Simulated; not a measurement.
# Calculated records

Some values are withheld and marked by numbers in brackets.

The 1T-PtS2 bilayer (AA) under a gate. The cell holds 6 atoms: 4 S and 2 Pt. Cell: a = 3.560 Å, b = 3.560 Å, c = 44.229 Å, α = 90.0°, β = 90.0°, γ = 120.0°. Regions: layer 1: 1T-PtS2, 3 atoms (2 S and 1 Pt); layer 2: 1T-PtS2, 3 atoms (2 S and 1 Pt). Vacuum lies along c. The calculation used plane-wave DFT, PBE-D3(BJ), built-in PAW (and 1 further level or step), with cutoff 420 eV, 48×48×1 k-mesh, Fermi-Dirac occupations, smearing width 0.02585 eV, 2 layers, stack 1T-PtS2 bilayer (AA), gates one, above, added electrons 0, PAW set soft 2, distance from the layer to a gate 5 Å in one of its runs. The gap with uncharged gates is 0.759 eV and the gate voltage at 10×10¹³ holes per cm² is [1]. The gate voltage at 10×10¹³ electrons per cm² is +7.52 V. The total capacitance near 8×10¹³ holes per cm² are 2.07 µF/cm². It took 12 runs, 54 min in all on 4 threads of Arm Neoverse V1, shared host (the runs of this entry). The program's warnings: xc potential rough in thin density. Spin-orbit coupling is left out, which matters for the bands of elements this heavy.

```xyz
6
Lattice="3.5601 0.0000 0.0000 -1.7801 3.0832 0.0000 0.0000 0.0000 44.2294" Properties=species:S:1:pos:R:3
S     1.7801    1.0277   18.5000
Pt    0.0000    0.0000   19.7416
S     0.0000    2.0554   20.9515
S     1.7801    1.0277   23.2779
Pt    0.0000    0.0000   24.4878
S     0.0000    2.0554   25.7294
```

Q: Give the missing entries.

[1] gate voltage at 10×10¹³ holes per cm² (1T-PtS2 bilayer, AA): -8.03 V. Putting 10×10¹³ holes per cm² on the layer takes -8.03 V on the gate; how far the Fermi level moves against the bands is taken for single layers without spin and with an even electron count alone.

[Logs are printed without paths, hosts, clocks, repeated set-up lines and the standing remarks that a program may print on its own settings, such as how far it seeks lower states.]

[Hosts, paths, dates, database ids (printed as entryN), source tags and the programs' standing remarks are cut or masked in the printed files.]

[Maps of the electrostatic potential energy from the program leave out the sawtooth potential of an applied field or a dipole correction, so their vacuum need not be flat; planar profiles and work functions include it.]
